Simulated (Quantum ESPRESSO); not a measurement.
# ZnCd3Te4 (ordered alloy, x = 0.25, cubic ordering, run in its primitive cell, cell built by hand): band edges, effective masses and transport, part 5 of 7

How do electrons and holes move in ZnCd3Te4 (ordered alloy, x = 0.25, cubic ordering, run in its primitive cell, cell built by hand)? Find the band edges, their curvature and the transport coefficients against doping.

Quantum ESPRESSO 7.5; DFT PBEsol, scalar-relativistic, plane waves, GBRV ultrasoft pseudopotentials.

So far, gap on the ground-state mesh (eV): step 2 (a first look on a coarse mesh) 0.718; step 3 (relaxing cell and atoms, occupations fixed, SCF threshold …) 0.738. The relaxed cell has a = 6.392 Å (conventional setting).

The structure was built from a prototype and need not be the compound's stable phase.

## (6) Bands along a path

The levels are followed along a path through the zone.

A path through the symmetry points, for the eye.

File bands.in:

```
&CONTROL
  verbosity = 'high'
  calculation = 'bands'
  prefix      = 'x'
  outdir      = './tmp'
  pseudo_dir  = './pseudo'
/
&SYSTEM
  nbnd = 54
  ibrav       = 0
  nat         = 8
  ntyp        = 3
  ecutwfc     = 45.0
  ecutrho     = 270.0
  occupations = 'fixed'
/
&ELECTRONS
  diago_full_acc = .true.
  diago_thr_init = 1.0d-9
  conv_thr         = 1.0d-12
  mixing_beta      = 0.7
  electron_maxstep = 100
/
ATOMIC_SPECIES
 Zn     65.3800  Zn.upf
 Cd    112.4140  Cd.upf
 Te    127.6000  Te.upf
CELL_PARAMETERS angstrom
     6.391720715    0.000000000    0.000000000
     0.000000000    6.391720715    0.000000000
     0.000000000    0.000000000    6.391720715
ATOMIC_POSITIONS crystal
 Zn     0.000000000   0.000000000   0.000000000
 Cd     0.000000000   0.500000000   0.500000000
 Cd     0.500000000   0.000000000   0.500000000
 Cd     0.500000000   0.500000000   0.000000000
 Te     0.239550093   0.239550093   0.239550093
 Te     0.239550093   0.760449907   0.760449907
 Te     0.760449907   0.239550093   0.760449907
 Te     0.760449907   0.760449907   0.239550093
K_POINTS crystal
 50
   0.000000000  0.000000000  0.000000000 1
   0.000000000  0.062500000  0.000000000 1
   0.000000000  0.125000000  0.000000000 1
   0.000000000  0.187500000  0.000000000 1
   0.000000000  0.250000000  0.000000000 1
   0.000000000  0.312500000  0.000000000 1
   0.000000000  0.375000000  0.000000000 1
   0.000000000  0.437500000  0.000000000 1
      [... 42 more points cut here ...]
```

Run with:

```
OMP_NUM_THREADS=1 mpirun -n 4 pw.x -nk 4 -in bands.in > bands.out
```

The program printed:

```text
[banner, memory and clock lines left out]
Program PWSCF v.7.5

     Atomic positions and unit cell read from directory:
     ./tmp/x.save/

     Message from routine setup:
     using ibrav=0 with symmetry is DISCOURAGED, use correct ibrav instead

     G-vector sticks info

     bravais-lattice index     =            0
     lattice parameter (alat)  =      12.0786  a.u.
     unit-cell volume          =    1762.1788 (a.u.)^3
     number of atoms/cell      =            8
     number of atomic types    =            3
     number of electrons       =        80.00
     number of Kohn-Sham states=           54
     kinetic-energy cutoff     =      45.0000  Ry
     charge density cutoff     =     270.0000  Ry
     Exchange-correlation= SLA  PW   PSX  PSC
                           (   1   4  10   8   0   0   0)

     celldm(1)=  12.078602  celldm(2)=   0.000000  celldm(3)=   0.000000
     celldm(4)=   0.000000  celldm(5)=   0.000000  celldm(6)=   0.000000

     crystal axes: (cart. coord. in units of alat)
               a(1) = (   1.000000   0.000000   0.000000 )
               a(2) = (   0.000000   1.000000   0.000000 )
               a(3) = (   0.000000   0.000000   1.000000 )

     reciprocal axes: (cart. coord. in units 2 pi/alat)
               b(1) = (  1.000000  0.000000  0.000000 )
               b(2) = (  0.000000  1.000000  0.000000 )
               b(3) = (  0.000000  0.000000  1.000000 )

     PseudoPot. # 1 for Zn read from file:
     ./pseudo/Zn.upf
     Pseudo is Ultrasoft, Zval = 20.0
     Using radial grid of  943 points,  6 beta functions with:
                l(1) =   0
                l(2) =   0
                l(3) =   1
                l(4) =   1
                l(5) =   2
                l(6) =   2
     Q(r) pseudized with  8 coefficients,  rinner =    1.100   1.100   1.100
                                                       1.100   1.100

     PseudoPot. # 2 for Cd read from file:
     ./pseudo/Cd.upf
     Pseudo is Ultrasoft + core correction, Zval = 12.0
     Using radial grid of  889 points,  6 beta functions with:
                l(1) =   0
                l(2) =   0
                l(3) =   1
                l(4) =   1
                l(5) =   2
                l(6) =   2
     Q(r) pseudized with  6 coefficients,  rinner =    1.000   1.000   1.000
                                                       1.000   1.000

     PseudoPot. # 3 for Te read from file:
     ./pseudo/Te.upf
     Pseudo is Ultrasoft + core correction, Zval =  6.0
     Using radial grid of  891 points,  5 beta functions with:
                l(1) =   0
                l(2) =   0
                l(3) =   1
                l(4) =   1
                l(5) =   2
     Q(r) pseudized with  6 coefficients,  rinner =    1.800   1.800   1.800
                                                       1.800   1.800

     atomic species   valence    mass     pseudopotential
     Zn               20.00    65.38000     Zn( 1.00)
     Cd               12.00   112.41400     Cd( 1.00)
     Te                6.00   127.60000     Te( 1.00)

     24 Sym. Ops. (no inversion) found

   Cartesian axes

     site n.     atom                  positions (alat units)
         1        Zn     tau(   1) = (   0.0000000   0.0000000   0.0000000  )
         2        Cd     tau(   2) = (   0.0000000   0.5000000   0.5000000  )
         3        Cd     tau(   3) = (   0.5000000   0.0000000   0.5000000  )
         4        Cd     tau(   4) = (   0.5000000   0.5000000   0.0000000  )
         5        Te     tau(   5) = (   0.2395501   0.2395501   0.2395501  )
         6        Te     tau(   6) = (   0.2395501   0.7604499   0.7604499  )
         7        Te     tau(   7) = (   0.7604499   0.2395501   0.7604499  )
         8        Te     tau(   8) = (   0.7604499   0.7604499   0.2395501  )

   Crystallographic axes

     site n.     atom                  positions (cryst. coord.)
         1        Zn     tau(   1) = (  0.0000000  0.0000000  0.0000000  )
         2        Cd     tau(   2) = (  0.0000000  0.5000000  0.5000000  )
         3        Cd     tau(   3) = (  0.5000000  0.0000000  0.5000000  )
         4        Cd     tau(   4) = (  0.5000000  0.5000000  0.0000000  )
         5        Te     tau(   5) = (  0.2395501  0.2395501  0.2395501  )
         6        Te     tau(   6) = (  0.2395501  0.7604499  0.7604499  )
         7        Te     tau(   7) = (  0.7604499  0.2395501  0.7604499  )
         8        Te     tau(   8) = (  0.7604499  0.7604499  0.2395501  )

     number of k points=    50
                       cart. coord. in units 2pi/alat
        k(    1) = (   0.0000000   0.0000000   0.0000000), wk =   0.0400000
        k(    2) = (   0.0000000   0.0625000   0.0000000), wk =   0.0400000
        k(    3) = (   0.0000000   0.1250000   0.0000000), wk =   0.0400000
        k(    4) = (   0.0000000   0.1875000   0.0000000), wk =   0.0400000
        k(    5) = (   0.0000000   0.2500000   0.0000000), wk =   0.0400000
        k(    6) = (   0.0000000   0.3125000   0.0000000), wk =   0.0400000
        [...]

                       cryst. coord.
        k(    1) = (   0.0000000   0.0000000   0.0000000), wk =   0.0400000
        k(    2) = (   0.0000000   0.0625000   0.0000000), wk =   0.0400000
        k(    3) = (   0.0000000   0.1250000   0.0000000), wk =   0.0400000
        k(    4) = (   0.0000000   0.1875000   0.0000000), wk =   0.0400000
        k(    5) = (   0.0000000   0.2500000   0.0000000), wk =   0.0400000
        k(    6) = (   0.0000000   0.3125000   0.0000000), wk =   0.0400000
        [...]

     Dense  grid:   131995 G-vectors     FFT dimensions: (  64,  64,  64)

     Smooth grid:    71999 G-vectors     FFT dimensions: (  54,  54,  54)

     Dynamical RAM for                 wfc:       7.40 MB

     Dynamical RAM for     wfc (w. buffer):       7.40 MB

     Dynamical RAM for           str. fact:       6.04 MB

     Dynamical RAM for           local pot:       0.00 MB

     Dynamical RAM for          nlocal pot:      17.00 MB

     Dynamical RAM for                qrad:       3.96 MB

     Dynamical RAM for          rho,v,vnew:      12.04 MB

     Dynamical RAM for           G-vectors:       8.10 MB

     Dynamical RAM for          h,s,v(r/c):       0.53 MB

     Dynamical RAM for          <psi|beta>:       0.10 MB

     Dynamical RAM for                 psi:      14.80 MB

     Dynamical RAM for                hpsi:      14.80 MB

     Dynamical RAM for                spsi:      14.80 MB

     Dynamical RAM for      wfcinit/wfcrot:      14.87 MB

     Dynamical RAM for           addusdens:      97.18 MB

     The potential is recalculated from file :
     ./tmp/x.save/charge-density

     negative rho (up, down):  6.214E-02 0.000E+00
     Starting wfcs are   56 randomized atomic wfcs

     Band Structure Calculation
     Davidson diagonalization with overlap

     Computing kpt #:     1  of    13 on this pool

     Computing kpt #:     2  of    13 on this pool

     Computing kpt #:     3  of    13 on this pool

     Computing kpt #:     4  of    13 on this pool

     Computing kpt #:     5  of    13 on this pool

     Computing kpt #:     6  of    13 on this pool

     Computing kpt #:     7  of    13 on this pool

     Computing kpt #:     8  of    13 on this pool

     Computing kpt #:     9  of    13 on this pool

     Computing kpt #:    10  of    13 on this pool

     Computing kpt #:    11  of    13 on this pool

     Computing kpt #:    12  of    13 on this pool

     Computing kpt #:    13  of    13 on this pool

     ethr =  1.00E-09,  avg # of iterations = 64.5

     End of band structure calculation

          k = 0.0000 0.0000 0.0000 (  9045 PWs)   bands (ev):

  -120.1312 -74.4559 -74.4559 -74.4559  -6.1637  -5.4636  -5.4636  -5.4636
    -2.9865  -2.9865  -2.9865  -2.8741  -2.8486  -2.8486  -2.8486  -2.8404
    -2.8404  -2.7560  -2.7560  -2.7224  -2.4931  -2.4931  -2.4931  -1.4205
    -1.4205  -1.3939  -1.3939  -1.3939   0.3520   0.8622   0.8622   3.1894
     3.1894   3.1894   3.3112   3.3112   3.3112   5.1939   5.1939   5.1939
     5.9323   7.5470   7.5470   7.6479   7.6479   7.6479   7.9103   9.6905
     9.6905   9.6905  12.6645  14.0844  14.1285  14.1285

          k = 0.0000 0.0625 0.0000 (  8989 PWs)   bands (ev):

  -120.1312 -74.4558 -74.4558 -74.4558  -6.1576  -5.4701  -5.4637  -5.4637
    -2.9858  -2.9858  -2.9857  -2.8723  -2.8516  -2.8506  -2.8506  -2.8404
    -2.8363  -2.7569  -2.7560  -2.7231  -2.5021  -2.4912  -2.4912  -1.4219
    -1.4202  -1.3977  -1.3930  -1.3930   0.3678   0.8676   0.8863   3.1714
     3.1825   3.1825   3.2856   3.3150   3.3150   5.0064   5.1675   5.1675
     6.1232   7.5584   7.6003   7.6607   7.6958   7.6958   7.9595   9.6367
     9.7335   9.7335  12.7443  13.9072  13.9892  13.9996

          k = 0.0000 0.1250 0.0000 (  8970 PWs)   bands (ev):

  -120.1312 -74.4558 -74.4558 -74.4558  -6.1396  -5.4894  -5.4639  -5.4639
    -2.9837  -2.9837  -2.9830  -2.8673  -2.8564  -2.8564  -2.8559  -2.8408
    -2.8289  -2.7598  -2.7560  -2.7251  -2.5277  -2.4861  -2.4861  -1.4285
    -1.4196  -1.4049  -1.3906  -1.3906   0.4080   0.8835   0.9619   3.1211
[...]
9.8582   9.8582  12.9547  13.5232  13.6664  13.7282

          k = 0.0000 0.1875 0.0000 (  8958 PWs)   bands (ev):

[...]
3.0935   3.0935   3.1111   3.3984   3.3984   4.2786   4.9709   4.9709
     6.8681   7.5941   7.8492   7.9941   8.0646   8.0646   8.2925   9.2940
    10.0546  10.0546  13.0763  13.0953  13.2514  13.2872

     [... levels at further points cut ...]
          k = 0.5000 0.5000 0.0000 (  8956 PWs)   bands (ev):

  -120.1312 -74.4558 -74.4558 -74.4558  -5.7545  -5.6090  -5.6090  -5.5861
    -2.9608  -2.9388  -2.9388  -2.9364  -2.9273  -2.8213  -2.8213  -2.8015
    -2.7717  -2.7706  -2.7706  -2.6436  -2.6371  -2.6371  -2.5835  -1.4496
    -1.4496  -1.4282  -1.4088  -1.4062   1.0912   1.3103   1.4387   1.4387
     2.8302   2.8302   2.9509   3.1036   4.2711   4.2711   4.2999   4.6040
     8.0200   8.1848   8.4488   8.4488  10.1801  10.1801  10.3207  10.3628
    10.7309  10.8960  10.8960  10.9439  11.0198  11.0893

     XML data file, pseudopotentials, collected wavefunctions
```

It took 3.3 min on 4 MPI ranks of Arm Neoverse V1, shared host; peak memory 0.17 GiB; 13 min of CPU time.

The electronic bands at the labelled points (eV, zero at the Fermi or highest occupied level of the dense run; v1 is the highest filled band, c1 the lowest empty one):

| point | v4 | v3 | v2 | v1 | c1 | c2 | c3 | c4 |
| --- | --- | --- | --- | --- | --- | --- | --- | --- |
| Γ | -1.88 | 0.00 | 0.00 | 0.00 | 0.74 | 2.35 | 2.35 | 2.45 |
| halfway | -1.71 | -1.29 | -0.38 | -0.38 | 2.05 | 2.44 | 2.81 | 3.10 |
| X | -1.23 | -1.23 | -1.00 | -1.00 | 2.68 | 2.92 | 3.27 | 3.27 |
| halfway | -1.50 | -1.47 | -0.86 | -0.78 | 3.03 | 3.12 | 3.53 | 3.60 |
| M | -0.92 | -0.92 | -0.89 | -0.59 | 2.83 | 2.99 | 3.25 | 3.25 |
| halfway | -1.66 | -1.55 | -0.80 | -0.18 | 2.27 | 2.73 | 3.16 | 3.17 |
| Γ | -1.88 | 0.00 | 0.00 | 0.00 | 0.74 | 2.35 | 2.35 | 2.45 |
| halfway | -1.46 | -1.38 | -0.43 | -0.43 | 1.90 | 2.80 | 2.80 | 2.93 |
| R | -0.75 | -0.75 | -0.65 | -0.65 | 1.55 | 1.73 | 1.73 | 1.73 |
| halfway | -1.11 | -1.05 | -1.02 | -0.84 | 2.43 | 2.58 | 3.17 | 3.19 |
| X | -1.23 | -1.23 | -1.00 | -1.00 | 2.68 | 2.92 | 3.27 | 3.27 |
| jump to R | -0.75 | -0.75 | -0.65 | -0.65 | 1.55 | 1.73 | 1.73 | 1.73 |
| halfway | -0.90 | -0.90 | -0.84 | -0.61 | 2.28 | 2.40 | 2.53 | 2.53 |
| M | -0.92 | -0.92 | -0.89 | -0.59 | 2.83 | 2.99 | 3.25 | 3.25 |

On this path the gap is direct, 0.74 eV, with the valence top at Γ and the conduction bottom at Γ.

[end of part 5 of 7]

[Launcher and loader lines and one remark on files are left out of these logs.]

[Logs are printed without paths, hosts, clocks, repeated set-up lines and the standing remarks that a program may print on its own settings, such as how far it seeks lower states.]

[Hosts, paths, dates, database ids (printed as entryN), source tags and the programs' standing remarks are cut or masked in the printed files.]
